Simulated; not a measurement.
**Phonons of LiTa in the B2 ordering**

Question: is the lattice of LiTa in the B2 ordering stable, and if so, what are its coupling constant and resistivity?

Method: DFT PBE, scalar-relativistic, plane waves, PAW.

The structure was built from a prototype and need not be the compound's stable phase.

### Step 1. The starting structure

Symmetry: Pm-3m, No. 221, cubic system. The conventional cell has a = 3.402 Å, b = 3.402 Å, c = 3.402 Å, α = 90.00°, β = 90.00°, γ = 90.00°. Nearest to Li lie 8 Ta at 2.95 Å. Nearest to Ta lie 8 Li at 2.95 Å. Farther neighbours are not listed.

### Step 2. Rough relaxation

Large forces or a large pressure at the start call for a first relaxation with loose thresholds.

input.yaml reads:

```yaml
crystal:
  lattice:
    - [3.40238, 0.0, 0.0]
    - [0.0, 3.40238, 0.0]
    - [0.0, 0.0, 3.40238]
  atoms:
    - { symbol: Li, position: [0.0, 0.0, 0.0] }
    - { symbol: Ta, position: [0.5, 0.5, 0.5] }
kpoints:
  mp_grid: { grid: [6, 6, 6] }
hamiltonian:
  xc: pbe
scf:
  occupations: { method: gaussian, width: 0.1 }
output:
  forces: true
  stress: true
  eigenvalues: true
relax:
  adjacent_minimum: "off"
  f_tol: 0.05
  max_steps: 80
  cell: { stress_tol: 0.5 }
```

Launch:

```sh
$ dft run input.yaml --threads 4 --pin off --max-ram 8192MiB --backend cpu --events-out ev --progress --plain --runs-dir out
```

Numbers of over 12 decimals in the logs are rounded to 6 here.

Output:

```text
The last accepted step is kept in <dir> (removed where the run ends without a failure and the disk answers)
Engine: dft, x86_64-unknown-linux-gnu
Pseudopotentials: kind: paw
Pseudopotential: Li, paw, valence charge 3, recommended cutoff 420 eV (normal), Li.paw
Pseudopotential: Ta, paw, valence charge 13, recommended cutoff 420 eV (normal), Ta.paw
Functional definition: PBE
  parameter kappa = 0.804
  parameter beta = 0.066725
  exchange = pbe_x(kappa = kappa, mu = beta*pi^2/3)
  correlation = pbe_c(beta = beta)
Crystal: 2 atoms, lattice volume = 39.387 Å³
Basis set: ecut = 420 eV, 751 PW (Γ), exchange–correlation on 48×48×48 points (8 copies of the dense FFT grid, shifted against one another)
Bands: 12, of which v1, the nominal top of the filled ones, is band 8 counted from 1 (7 counted from 0)
Symmetry: 48 space group operations
Space group: Pm-3m (ITA 221), of the structure as read, at distance tolerance 3.4e-5 Å
k-points: 20 of 216
Non-local potential: Li, projectors of the file, l = 0: 3, l = 1: 2, l = 2: 1
Non-local potential: Ta, projectors of the file, l = 0: 3, l = 1: 2, l = 2: 2, l = 3: 1
PAW form: soft (Blöchl's): semilocal exchange-correlation on the pseudo side does not see the compensation charge
PAW one-centre angular grid: Li, 110 points (default); XC on 64 Gauss nodes
PAW one-centre angular grid: Ta, 590 points (default); XC on 64 Gauss nodes
Initial density: superposition of atomic densities (neutral atoms: chi_scale 0, normalization atom), corrected by the library's trained network
Initial wavefunctions: pseudopotential atomic-orbital guess
Functional: x = pbe(κ = 0.804, μ = 0.219515), c = pbe(β = 0.066725)
SCF iter   1: F=—  HF=-10135.027121 eV  |F-HF|=—  |Δ(HF+E_count)|=         —  Δρ=2.46e-3  dr2=2.79e-3  ethr=1.77e-3  ⟨swp⟩=4.8  Hψ=1269  notcnv=0
preconditioner: auto → none  [insulator: Δε(μ)=0.203 eV  Ē_g=3.798 eV  σ=0.100 eV  W_gap=0.81  n_scr=6 (ndim 8)  ℏωp=14.5 eV  f_vac=0.000  D(μ)=0.99/eV (n_scr^D=6)  ε∞_Penn≈15.6]
SCF iter   2: F=—  HF=-10135.027245 eV  |F-HF|=—  |Δ(HF+E_count)|=   1.25e-4  Δρ=1.10e-3  dr2=2.82e-4  ethr=1.75e-5  ⟨swp⟩=1.8  Hψ=434  notcnv=0
SCF iter   3: F=—  HF=-10135.027239 eV  |F-HF|=—  |Δ(HF+E_count)|=   6.11e-6  Δρ=5.42e-4  dr2=5.22e-5  ethr=1.76e-6  ⟨swp⟩=2.9  Hψ=374  notcnv=0
SCF iter   4: F=—  HF=-10135.027271 eV  |F-HF|=—  |Δ(HF+E_count)|=   3.21e-5  Δρ=2.09e-4  dr2=7.91e-6  ethr=3.27e-7  ⟨swp⟩=1.0  Hψ=239  notcnv=0
SCF iter   5: F=—  HF=-10135.027273 eV  |F-HF|=—  |Δ(HF+E_count)|=   2.24e-6  Δρ=4.34e-5  dr2=3.18e-7  ethr=4.95e-8  ⟨swp⟩=1.9  Hψ=305  notcnv=0
SCF iter   6: F=-10135.027274 eV  HF=-10135.027274 eV  |F-HF|=9.37e-10  |Δ(HF+E_count)|=   1.21e-7  Δρ=4.43e-6  dr2=3.64e-9  ethr=6.25e-10  ⟨swp⟩=5.1  Hψ=1056  notcnv=0
SCF 1 converged in 6 iterations: F = -10135.027274 eV  dr2 = 3.64e-9
  greatest PAW one-centre occupation: 1.000 electrons in one spin orbital (limit 2), on the Li atom at site 0 (counted from 0), in its partial waves of l = 0
relax step   1: F+E_penalty+E_count = -10135.02727358 eV  Δ(F+E_penalty+E_count) = +0.000e0 eV  max|allowed force component| = 1.124e-29 eV/Å  Δτ_max = 0.0000 Å  P = -16.542 GPa  Ω = 39.387 Å³  (6 SCF iters, dr2 threshold 1.00e-7 eV, accepted)
Crystal: 2 atoms, lattice volume = 33.903 Å³
Basis set: ecut = 420 eV, 691 PW (Γ), exchange–correlation on 48×48×48 points (8 copies of the dense FFT grid, shifted against one another)
Initial density: handed on by an earlier stage of this run
Initial wavefunctions: those handed on with the density
iter 1 solved again at ethr=4.84e-5 eV; its pass at ethr=3.10e-3 eV (dr2=7.75e-3 eV) is discarded
SCF iter   1: F=—  HF=-10135.506054 eV  |F-HF|=—  |Δ(HF+E_count)|=         —  Δρ=4.30e-3  dr2=8.46e-3  ethr=4.84e-5  ⟨swp⟩=1.0  Hψ=1588  notcnv=0
preconditioner: auto → none  [insulator: Δε(μ)=0.270 eV  Ē_g=4.467 eV  σ=0.100 eV  W_gap=0.78  n_scr=6 (ndim 8)  ℏωp=15.6 eV  f_vac=0.000  D(μ)=0.58/eV (n_scr^D=0)  ε∞_Penn≈13.2]
SCF iter   2: F=—  HF=-10135.503099 eV  |F-HF|=—  |Δ(HF+E_count)|=   2.95e-3  Δρ=1.81e-3  dr2=5.84e-4  ethr=4.84e-5  ⟨swp⟩=2.0  Hψ=300  notcnv=0
SCF iter   3: F=—  HF=-10135.502975 eV  |F-HF|=—  |Δ(HF+E_count)|=   1.24e-4  Δρ=8.24e-4  dr2=1.17e-4  ethr=3.65e-6  ⟨swp⟩=2.9  Hψ=357  notcnv=0
SCF iter   4: F=—  HF=-10135.502972 eV  |F-HF|=—  |Δ(HF+E_count)|=   3.39e-6  Δρ=5.90e-5  dr2=6.01e-7  ethr=7.29e-7  ⟨swp⟩=2.3  Hψ=331  notcnv=0
SCF iter   5: F=-10135.502972 eV  HF=-10135.502972 eV  |F-HF|=6.48e-9  |Δ(HF+E_count)|=   4.33e-7  Δρ=5.92e-6  dr2=4.51e-9  ethr=1.25e-9  ⟨swp⟩=5.0  Hψ=1133  notcnv=0
SCF 2 converged in 5 iterations: F = -10135.502972 eV  dr2 = 4.51e-9
relax step   2: F+E_penalty+E_count = -10135.50297208 eV  Δ(F+E_penalty+E_count) = -4.757e-1 eV  max|allowed force component| = 1.089e-30 eV/Å  Δτ_max = 0.0000 Å  P = -10.163 GPa  Ω = 33.903 Å³  energy of the carried Pulay correction = +7.955e-4 eV  (5 SCF iters, dr2 threshold 2.00e-7 eV, accepted)
Crystal: 2 atoms, lattice volume = 28.953 Å³
Basis set: ecut = 420 eV, 587 PW (Γ), exchange–correlation on 48×48×48 points (8 copies of the dense FFT grid, shifted against one another)
iter 1 solved again at ethr=1.95e-5 eV; its pass at ethr=3.10e-3 eV (dr2=3.12e-3 eV) is discarded
SCF iter   1: F=—  HF=-10135.631211 eV  |F-HF|=—  |Δ(HF+E_count)|=         —  Δρ=3.94e-3  dr2=3.45e-3  ethr=1.95e-5  ⟨swp⟩=1.9  Hψ=1673  notcnv=0
preconditioner: auto → none  [insulator: Δε(μ)=0.270 eV  Ē_g=5.214 eV  σ=0.100 eV  W_gap=0.75  n_scr=6 (ndim 8)  ℏωp=16.9 eV  f_vac=0.000  D(μ)=0.51/eV (n_scr^D=0)  ε∞_Penn≈11.5]
SCF iter   2: F=—  HF=-10135.630016 eV  |F-HF|=—  |Δ(HF+E_count)|=   1.19e-3  Δρ=1.91e-3  dr2=5.15e-4  ethr=1.95e-5  ⟨swp⟩=2.2  Hψ=316  notcnv=0
SCF iter   3: F=—  HF=-10135.630010 eV  |F-HF|=—  |Δ(HF+E_count)|=   6.41e-6  Δρ=5.71e-4  dr2=7.35e-5  ethr=3.22e-6  ⟨swp⟩=3.0  Hψ=374  notcnv=0
SCF iter   4: F=—  HF=-10135.630009 eV  |F-HF|=—  |Δ(HF+E_count)|=   8.25e-7  Δρ=4.70e-5  dr2=2.60e-7  ethr=4.60e-7  ⟨swp⟩=3.0  Hψ=381  notcnv=0
SCF iter   5: F=-10135.630009 eV  HF=-10135.630009 eV  |F-HF|=3.62e-9  |Δ(HF+E_count)|=   6.63e-8  Δρ=5.10e-6  dr2=4.62e-9  ethr=1.25e-9  ⟨swp⟩=5.0  Hψ=1074  notcnv=0
SCF 3 converged in 5 iterations: F = -10135.630009 eV  dr2 = 4.62e-9
relax step   3: F+E_penalty+E_count = -10135.63000924 eV  Δ(F+E_penalty+E_count) = -1.270e-1 eV  max|allowed force component| = 6.294e-30 eV/Å  Δτ_max = 0.0000 Å  P = +3.908 GPa  Ω = 28.953 Å³  energy of the carried Pulay correction = +1.624e-3 eV  (5 SCF iters, dr2 threshold 2.00e-7 eV, accepted)
[...]
relax step   4: F+E_penalty+E_count = -10135.64141174 eV  Δ(F+E_penalty+E_count) = -1.140e-2 eV  max|allowed force component| = 1.586e-30 eV/Å  Δτ_max = 0.0000 Å  P = -0.710 GPa  Ω = 30.176 Å³  energy of the carried Pulay correction = +1.408e-3 eV  (4 SCF iters, dr2 threshold 2.00e-7 eV, accepted)
[...]
relax step   5: F+E_penalty+E_count = -10135.64190220 eV  Δ(F+E_penalty+E_count) = -4.905e-4 eV  max|allowed force component| = 1.030e-29 eV/Å  Δτ_max = 0.0000 Å  P = -0.008 GPa  Ω = 29.974 Å³  energy of the carried Pulay correction = +1.443e-3 eV  (3 SCF iters, dr2 threshold 2.00e-7 eV, accepted)
Initial wavefunctions: pseudopotential atomic-orbital guess (no wavefunctions were taken with the density)
iter 1 solved again at ethr=7.82e-8 eV; its pass at ethr=3.10e-3 eV (dr2=1.25e-5 eV) is discarded
SCF iter   1: F=—  HF=-10135.641272 eV  |F-HF|=—  |Δ(HF+E_count)|=         —  Δρ=1.28e-4  dr2=6.72e-7  ethr=7.82e-8  ⟨swp⟩=2.8  Hψ=1882  notcnv=0
preconditioner: auto → none  [insulator: Δε(μ)=0.263 eV  Ē_g=5.029 eV  σ=0.100 eV  W_gap=0.75  n_scr=6 (ndim 8)  ℏωp=16.6 eV  f_vac=0.000  D(μ)=0.52/eV (n_scr^D=0)  ε∞_Penn≈11.9]
SCF iter   2: F=—  HF=-10135.641273 eV  |F-HF|=—  |Δ(HF+E_count)|=   4.46e-7  Δρ=6.27e-5  dr2=1.36e-7  ethr=4.20e-9  ⟨swp⟩=2.4  Hψ=326  notcnv=0
SCF iter   3: F=—  HF=-10135.641273 eV  |F-HF|=—  |Δ(HF+E_count)|=   3.92e-7  Δρ=8.10e-6  dr2=1.05e-8  ethr=8.52e-10  ⟨swp⟩=2.0  Hψ=378  notcnv=0
SCF iter   4: F=-10135.641273 eV  HF=-10135.641273 eV  |F-HF|=3.42e-10  |Δ(HF+E_count)|=   2.78e-9  Δρ=1.83e-6  dr2=2.66e-10  ethr=1.25e-11  ⟨swp⟩=5.2  Hψ=859  notcnv=0
SCF 6 converged in 4 iterations: F = -10135.641273 eV  dr2 = 2.66e-10
relax step   6: F+E_penalty+E_count = -10135.64127318 eV  Δ(F+E_penalty+E_count) = +6.290e-4 eV  max|allowed force component| = 1.272e-29 eV/Å  Δτ_max = 0.0000 Å  P = -0.029 GPa  Ω = 29.974 Å³  stress off target by 2.92e-2 GPa  SCF on the basis re-selected at this cell (its energy is not comparable with the rows above)  (4 SCF iters)
basis re-selected at this cell: Δ(F+E_penalty+E_count) = +6.290e-4 eV, ΔP = -0.021 GPa vs the last step (what re-selecting the basis moved, of the pressure what is left beyond the Pulay correction that the steps carried, after the strain that the cell walked since its last selection, with what the two solves' SCF thresholds leave and, on support functions, any second-order correction that the steps lacked; it is no m [...]
SCF converged after 4 iterations
Free energy (F): -10135.641273 eV
Harris-Foulkes:  -10135.641273 eV  (|F-HF|=3.42e-10)
Internal energy: -10135.638692 eV  (E = F + TS)
E sigma→0 (E₀):  -10135.639983 eV
Entropy (-TS):   -0.002581 eV (-1.290 meV/atom)
Fermi energy:    12.453216 eV
--- Per-component energies (eV) ---
  E_band       = -243.432608
  E_kinetic    = 386.612311
  E_local      = -815.362781  (includes V_loc(G=0)·N_el)
  E_nonlocal   = -18.650733
  E_hartree    = 272.485869
  E_xc         = -228.144443
  E_vxc        = -216.501671  (∫ρ·V_xc dr)
  E_paw        = -8417.026333  (= ΣΔE_a)
  E_vpaw       = -124.501495  (= ΣTr[D̂ρ^β])
  E_aug_tail   = 0.000207  (compensation charges beyond the density's cutoff)
  E_ewald      = -1315.552789
  E_smearing   = -0.002581  (= −TS)
  E_closure    = -0.000000  (closes the sum)
  Σ components = -10135.641273   (vs F -10135.641273, Δ=0.00e0)
--- Forces (eV/Å), atoms counted from 1 ---
  atom   1  Li     0.00000000     0.00000000    -0.00000000
  atom   2  Ta    -0.00000000    -0.00000000     0.00000000
  max |Σ_I F_I| component: 2.50e-29 eV/Å
--- Stress (GPa, compression-positive) ---
       -0.029181       0.000000      -0.000000
       -0.000000      -0.029181       0.000000
       -0.000000       0.000000      -0.029181
  P = ⅓ Tr σ = -0.0292 GPa (-0.292 kbar)
--- Band table (eV; the first three rows and the last of 20) ---
  k-point 0: bands = [... 4 lower, -21.7469, 5.9118, 10.5188, 10.5188, 16.0646, 16.0646, 16.0646, 19.9715]
  k-point 1: bands = [... 4 lower, -21.7388, 6.3641, 10.6889, 10.8320, 15.0800, 15.0800, 16.1323, 19.1142]
  k-point 2: bands = [... 4 lower, -21.7226, 7.2813, 11.0644, 11.5109, 13.8368, 13.8368, 16.2720, 18.1676]
  k-point 19: bands = [... 4 lower, -22.0292, 9.8234, 9.8234, 9.8234, 17.9565, 17.9565, 18.6401, 18.6401]
--- Relaxed structure (5 steps of the walk, 5 accepted, 1 SCFs on fresh bases) ---
  F+E_penalty+E_count = -10135.64127318 eV   max|allowed force component| = 1.272e-29 eV/Å   (the final SCF, on the basis selected at the relaxed cell)
  cell:  # Å, volume = 29.9740 Å³
    - [3.106335, 0, 0]
    - [0, 3.106335, 0]
    - [0, 0, 3.106335]
  atoms:
    - { symbol: Li, position: [0, 0, 0] }
    - { symbol: Ta, position: [0.500000, 0.500000, 0.500000] }
```

Elapsed: 1.2 s, on 4 threads of Intel Xeon Platinum 8559C (Emerald Rapids), shared host; peak memory 0.36 GiB; 3.3 s of CPU time.

Relaxation path:

| step | energy less that of the first step (eV) | largest force component (eV/Å) | pressure (GPa) | volume (Å³) |
| --- | --- | --- | --- | --- |
| 1 | 0.0000 | 0.0000 | -16.54 | 39.39 |
| 2 | -0.4757 | 0.0000 | -10.16 | 33.90 |
| 3 | -0.6027 | 0.0000 | 3.91 | 28.95 |
| 4 | -0.6141 | 0.0000 | -0.71 | 30.18 |
| 5 | -0.6146 | 0.0000 | -0.01 | 29.97 |
| 6* | -0.6140 | 0.0000 | -0.03 | 29.97 |

Relaxation steps marked * repeat the geometry before them on a plane-wave basis chosen anew for their cell, so energy and pressure can jump there.

The run keeps the 48 symmetry operations that it works with, so distortions that break them were not tested.

```
conventional cell, symmetrised  before  after   change
                         a (Å)   3.402  3.106   -8.7 %
                         b (Å)   3.402  3.106   -8.7 %
                         c (Å)   3.402  3.106   -8.7 %
              volume (Å³/atom)   19.69  14.99  -23.9 %
```

The relaxed structure:

```xyz
2
Lattice="3.1063 0.0000 0.0000 0.0000 3.1063 0.0000 0.0000 0.0000 3.1063" Properties=species:S:1:pos:R:3 pbc="T T T"
Li    0.0000    0.0000    0.0000
Ta    1.5532    1.5532    1.5532
```

Numbers from this step:

```
pressure          : -0.02918 GPa
volume per atom   : 14.99 Å³
metallic on mesh  : yes
gap on the k-mesh : 0 eV
```

The largest force is now zero by symmetry and the largest stress component 0.029 GPa.

### Step 3. Relaxation

The structure is brought to rest under this functional.

input.yaml reads:

```yaml
crystal:
  lattice:
    - [3.1063345489, 0.0, 0.0]
    - [0.0, 3.1063345489, 0.0]
    - [0.0, 0.0, 3.1063345489]
  atoms:
    - { symbol: Li, position: [0.0, 0.0, 0.0] }
    - { symbol: Ta, position: [0.5, 0.5, 0.5] }
kpoints:
  mp_grid: { grid: [10, 10, 10] }
hamiltonian:
  xc: pbe
scf:
  occupations: { method: gaussian, width: 0.1 }
output:
  forces: true
  stress: true
  eigenvalues: true
  write_density: true
  write_potential: true
  elf: true
  volumetric_format: npy
relax:
  adjacent_minimum: "off"
  f_tol: 0.005
  max_steps: 80
  cell: { stress_tol: 0.05 }
```

Output:

```text
[the first part of the log is left out]
  E_hartree    = 273.470612
  E_xc         = -228.082506
  E_vxc        = -216.411844  (∫ρ·V_xc dr)
  E_paw        = -8416.985745  (= ΣΔE_a)
  E_vpaw       = -124.454965  (= ΣTr[D̂ρ^β])
  E_aug_tail   = 0.000189  (compensation charges beyond the density's cutoff)
  E_ewald      = -1312.783328
  E_smearing   = -0.008033  (= −TS)
  E_closure    = 0.000000  (closes the sum)
  Σ components = -10135.584135   (vs F -10135.584135, Δ=0.00e0)
[...]
--- Stress (GPa, compression-positive) ---
       -0.005341       0.000000       0.000000
        0.000000      -0.005341       0.000000
        0.000000       0.000000      -0.005341
  P = ⅓ Tr σ = -0.0053 GPa (-0.053 kbar)
--- Band table (eV; the first three rows and the last of 56) ---
[...]
--- Relaxed structure (3 steps of the walk, 2 accepted, 1 SCFs on fresh bases) ---
[...]
cell:  # Å, volume = 30.1641 Å³
    - [3.112888, 0.0, 0.0]
    - [0.0, 3.112888, 0]
    - [0, 0, 3.112888]
  atoms:
    - { symbol: Li, position: [0, 0, 0] }
    - { symbol: Ta, position: [0.5, 0.5, 0.5] }
```

It took 1.4 s on 4 threads; peak memory 0.38 GiB; 4.3 s of CPU time.

Step by step:

| step | energy less that of the first step (eV) | largest force component (eV/Å) | pressure (GPa) | volume (Å³) |
| --- | --- | --- | --- | --- |
| 1 | 0.0000 | 0.0000 | 0.66 | 29.97 |
| 2 | 0.0002 | 0.0000 | -0.77 | 30.39 |
| 3 | -0.0003 | 0.0000 | -0.01 | 30.16 |
| 4 | -0.0004 | 0.0000 | -0.01 | 30.16 |

The log counts 1 steps on a newly chosen plane-wave basis, not all of them marked here; energy and pressure can jump at such steps. Relaxation step 2 was tried and not accepted.

| conventional cell, symmetrised | before | after | change |
| --- | --- | --- | --- |
| a (Å) | 3.106 | 3.113 | +0.2 % |
| b (Å) | 3.106 | 3.113 | +0.2 % |
| c (Å) | 3.106 | 3.113 | +0.2 % |
| volume (Å³/atom) | 14.99 | 15.08 | +0.6 % |

Final coordinates:

```xyz
2
Lattice="3.1129 0.0000 0.0000 0.0000 3.1129 0.0000 0.0000 0.0000 3.1129" Properties=species:S:1:pos:R:3 pbc="T T T"
Li    0.0000    0.0000    0.0000
Ta    1.5564    1.5564    1.5564
```

This step gave:

```
pressure        : -0.005341 GPa
volume per atom : 15.08 Å³
```

ELF in the ac plane at fractional y = 0.000, with atoms of Li within 0.2 Å of it. It is the smooth field of the valence electrons, not physical close to the nuclei.

Values, 16 rows by 16 columns:
```
0.96 0.99 0.55 0.07 0.06 0.25 0.56 0.65 0.69 0.65 0.56 0.25 0.06 0.07 0.55 0.99
0.72 0.55 0.17 0.03 0.09 0.33 0.55 0.63 0.65 0.63 0.55 0.33 0.09 0.03 0.17 0.55
0.12 0.07 0.03 0.05 0.19 0.41 0.54 0.59 0.60 0.59 0.54 0.41 0.19 0.05 0.03 0.07
0.04 0.06 0.09 0.19 0.36 0.47 0.52 0.55 0.55 0.55 0.52 0.47 0.36 0.19 0.09 0.06
0.23 0.25 0.33 0.41 0.47 0.50 0.51 0.52 0.52 0.52 0.51 0.50 0.47 0.41 0.33 0.25
0.55 0.56 0.55 0.54 0.52 0.51 0.51 0.51 0.50 0.51 0.51 0.51 0.52 0.54 0.55 0.56
0.67 0.65 0.63 0.59 0.55 0.52 0.51 0.50 0.49 0.50 0.51 0.52 0.55 0.59 0.63 0.65
0.70 0.69 0.65 0.60 0.55 0.52 0.50 0.49 0.49 0.49 0.50 0.52 0.55 0.60 0.65 0.69
0.67 0.65 0.63 0.59 0.55 0.52 0.51 0.50 0.49 0.50 0.51 0.52 0.55 0.59 0.63 0.65
0.55 0.56 0.55 0.54 0.52 0.51 0.51 0.51 0.50 0.51 0.51 0.51 0.52 0.54 0.55 0.56
0.23 0.25 0.33 0.41 0.47 0.50 0.51 0.52 0.52 0.52 0.51 0.50 0.47 0.41 0.33 0.25
0.04 0.06 0.09 0.19 0.36 0.47 0.52 0.55 0.55 0.55 0.52 0.47 0.36 0.19 0.09 0.06
0.12 0.07 0.03 0.05 0.19 0.41 0.54 0.59 0.60 0.59 0.54 0.41 0.19 0.05 0.03 0.07
0.72 0.55 0.17 0.03 0.09 0.33 0.55 0.63 0.65 0.63 0.55 0.33 0.09 0.03 0.17 0.55
0.96 0.99 0.55 0.07 0.06 0.25 0.56 0.65 0.69 0.65 0.56 0.25 0.06 0.07 0.55 0.99
0.92 0.96 0.72 0.12 0.04 0.23 0.55 0.67 0.70 0.67 0.55 0.23 0.04 0.12 0.72 0.96
```
Columns run along a (3.1 Å), rows up along c (3.1 Å). Atoms in or near the plane, at fractional coordinates: Li at (0.00, 0.00).

Electrostatic potential energy in the ac plane at fractional y = 0.000, with atoms of Li within 0.2 Å of it. With pseudopotentials it is smooth inside the atoms' cores, unlike the true potential.

Values in eV, 16 rows by 16 columns:
```
-19 -19 -11  -1  10  13  14  15  15  15  14  13  10  -1 -11 -19
-13 -11  -5   5  11  13  14  15  15  15  14  13  11   5  -5 -11
 -2  -1   5  10  12  13  14  14  15  14  14  13  12  10   5  -1
  9  10  11  12  13  13  14  14  14  14  14  13  13  12  11  10
 13  13  13  13  13  13  13  13  13  13  13  13  13  13  13  13
 14  14  14  14  14  13  13  13  12  13  13  13  14  14  14  14
 15  15  15  14  14  13  13  12  12  12  13  13  14  14  15  15
 15  15  15  15  14  13  12  12  12  12  12  13  14  15  15  15
 15  15  15  14  14  13  13  12  12  12  13  13  14  14  15  15
 14  14  14  14  14  13  13  13  12  13  13  13  14  14  14  14
 13  13  13  13  13  13  13  13  13  13  13  13  13  13  13  13
  9  10  11  12  13  13  14  14  14  14  14  13  13  12  11  10
 -2  -1   5  10  12  13  14  14  15  14  14  13  12  10   5  -1
-13 -11  -5   5  11  13  14  15  15  15  14  13  11   5  -5 -11
-19 -19 -11  -1  10  13  14  15  15  15  14  13  10  -1 -11 -19
-19 -19 -13  -2   9  13  14  15  15  15  14  13   9  -2 -13 -19
```
Columns run along a (3.1 Å; values clipped at the 3rd and 97th percentile), rows up along c (3.1 Å). Atoms in or near the plane, at fractional coordinates: Li at (0.00, 0.00).

Valence density in the ac plane at fractional y = 0.000, with atoms of Li within 0.2 Å of it. It is the smooth field of the valence electrons, not physical close to the nuclei.

Ten steps, logarithmic in the rise over the least value, from '_' (0.1 e/Å³) to '@' (9.5 e/Å³):
```
@@%%**::__________________::**%%
##**--______________________--**
--::__________________________::
______________......____________
____________..........__________
__________..............________
________..................______
________..................______
________..................______
__________..............________
____________..........__________
______________......____________
--::__________________________::
##**--______________________--**
@@%%**::__________________::**%%
@@@@##--__________________--##@@
```
Columns run along a (3.1 Å), rows up along c (3.1 Å). Atoms in or near the plane, at fractional coordinates: Li at (0.00, 0.00).

The largest force is now zero by symmetry and the largest stress component 0.0053 GPa, small enough for phonons.

[end of part 1 of 2]

[Logs are printed without paths, hosts, clocks, repeated set-up lines and the standing remarks that a program may print on its own settings, such as how far it seeks lower states.]

[Hosts, paths, dates, database ids (printed as entryN), source tags and the programs' standing remarks are cut or masked in the printed files.]
